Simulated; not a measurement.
## In2SSe monolayer: gap against applied field, fitted and tested on a withheld row

System: In2SSe monolayer, 1 Se, 2 In and 1 S in the cell. Cell as run: a = 3.944, b = 3.944, c = 23.229 Å, angles 90.0, 90.0, 120.0°, 4 atoms. From the study “In2SSe monolayer in a perpendicular field”.

Method: plane-wave DFT, r2SCAN-D4, built-in PAW; response to a field along the normal, atoms held. The program's warnings: xc potential rough in thin density. Semilocal functionals give gaps that are too small, and excitons are not included. Spin-orbit coupling is left out, which matters for the bands of elements this heavy.

The smaller of the gaps on the path and on the k-mesh, counted as 0 under 0.03 eV.

Computed values, one withheld:

```
applied field (V/Å)  gap (eV)
              -0.25    2.1086
              -0.03    2.1129
                  0    2.1133
               0.03    2.1137
               0.15         ?
               0.25    2.1149
```

**Question.** Fit the rows given and predict the gap at applied field = 0.15 V/Å.

**Law.** A field shifts band edges to first order where they sit on different layers and to second order through mixing, so the gap is fitted as a parabola in the field. In symbols, E_g = c0 + c1 F + c2 F², with gap in eV.

**Fit.** Least squares on 5 rows gives c0 = 2.11331, c1 = 0.01261 and c2 = -0.025037.

```
applied field (V/Å)  computed      fit  computed − fit
              -0.25    2.1086  2.10859         0.00001
              -0.03    2.1129  2.11291        -0.00001
                  0    2.1133  2.11331        -0.00001
               0.03    2.1137  2.11367         0.00003
               0.25    2.1149  2.11490         0.00000
```

The linear term is 0.0126 eV per V/Å and the quadratic one -0.025 eV per (V/Å)².

**Prediction.** At applied field = 0.15 V/Å the law predicts 2.11464 eV. The computed value is 2.1147 eV, within one unit of its last digit of the prediction. The row lies between fitted rows, so this is an interpolation. The miss is of the size of the rounding of the printed values.

Measured cost of this study's runs, whether or not they are used above (r2SCAN-D4, In2SeS, 4 atoms, k-mesh 12×12×1, cutoff 500 eV), all on 4 threads of Intel Xeon 6975P-C (Granite Rapids), shared host:

| run | runs | wall time |
| --- | --- | --- |
| SCF, bands and DOS | 2 | 17 s each |
| SCF and bands | 4 | 10 to 11 s each |

[Logs are printed without paths, hosts, clocks, repeated set-up lines and the standing remarks that a program may print on its own settings, such as how far it seeks lower states.]

[Hosts, paths, dates, database ids (printed as entryN), source tags and the programs' standing remarks are cut or masked in the printed files.]

[Maps of the electrostatic potential energy from the program leave out the sawtooth potential of an applied field or a dipole correction, so their vacuum need not be flat; planar profiles and work functions include it.]
